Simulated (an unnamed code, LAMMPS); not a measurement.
**A faulty run on glassy 63GeO2-37Al2O3 (mol %) (112 atoms)**

Program: the unnamed code. The cell: 19 Ge, 22 Al and 71 O.

The input, input.yaml:

```yaml
crystal:
  lattice:
    - [11.36008, 0.0, 0.0]
    - [0.0, 11.36008, 0.0]
    - [0.0, 0.0, 11.36008]
  atoms:
    - { symbol: Ge, position: [0.0668, 0.18658, 0.19061] }
    - { symbol: Ge, position: [0.09323, 0.7839, 0.04054] }
    - { symbol: Ge, position: [0.64836, 0.14327, 0.68842] }
    - { symbol: Ge, position: [0.50941, 0.54449, 0.09491] }
    - { symbol: Ge, position: [0.22884, 0.52687, 0.01369] }
    - { symbol: Ge, position: [0.12633, 0.46889, 0.3038] }
    - { symbol: Ge, position: [0.50979, 0.64179, 0.4777] }
    - { symbol: Ge, position: [0.65829, 0.70799, 0.23302] }
    - { symbol: Ge, position: [0.3449, 0.18028, 0.84277] }
    - { symbol: Ge, position: [0.69174, 0.92903, 0.48359] }
    - { symbol: Ge, position: [0.45515, 0.73535, 0.7582] }
    - { symbol: Ge, position: [0.94556, 0.9739, 0.37126] }
    - { symbol: Ge, position: [0.61554, 0.24086, 0.23647] }
    - { symbol: Ge, position: [0.16506, 0.80132, 0.69629] }
    - { symbol: Ge, position: [0.43001, 0.41118, 0.35288] }
    - { symbol: Ge, position: [0.61876, 0.93969, 0.89758] }
    - { symbol: Ge, position: [0.86128, 0.12855, 0.98447] }
    - { symbol: Ge, position: [0.2649, 0.98314, 0.18529] }
    [... 88 atom lines left out ...]
    - { symbol: O, position: [0.20316, 0.22229, 0.83057] }
    - { symbol: O, position: [0.61337, 0.66179, 0.37205] }
    - { symbol: O, position: [0.52879, 0.63111, 0.84581] }
    - { symbol: O, position: [0.82701, 0.041, 0.10062] }
    - { symbol: O, position: [0.10214, 0.94738, 0.72173] }
    - { symbol: O, position: [0.97036, 0.83323, 0.32789] }
kpoints:
  mp_grid: { grid: [1, 1, 1] }
hamiltonian:
  xc: pbe
  hubbard: { sites: [{ species: Al, l: f, u_eff: 4.0 }] }
scf:
  occupations: { method: fixed }
  max_iter: 100
output:
  forces: true
```

Launch:

```
> dft run input.yaml --threads 4 --pin off --max-ram 8192MiB --backend cpu --events-out ev --progress --plain --runs-dir out
```

The log of the run:

```text
Error: inconsistent input (hamiltonian.hubbard.sites[].l, hamiltonian.hubbard.sites[].shell): the file of Al doesn't list 4f, and it can't be added: PBE doesn't bind the shell 4f of the free atom, whose level lies at +1.02 eV. Type an atom or ion with it (hamiltonian.pseudopotentials.projection_atoms), take another file or name another shell
```

Wall time 0.07 s (4 threads of Arm Neoverse V2, shared host); peak memory 0.077 GiB.

**Question.** What is wrong with this input, and how is it mended?

A U on a shell that isn't there: hamiltonian.hubbard.sites = [{"species": "Al", "l": "f", "u_eff": 4.0}].

The fix is to take out hamiltonian.hubbard.sites.

The program refused it before any cycle.

[Logs are printed without paths, hosts, clocks, repeated set-up lines and the standing remarks that a program may print on its own settings, such as how far it seeks lower states.]

[Hosts, paths, dates, database ids (printed as entryN), source tags and the programs' standing remarks are cut or masked in the printed files.]
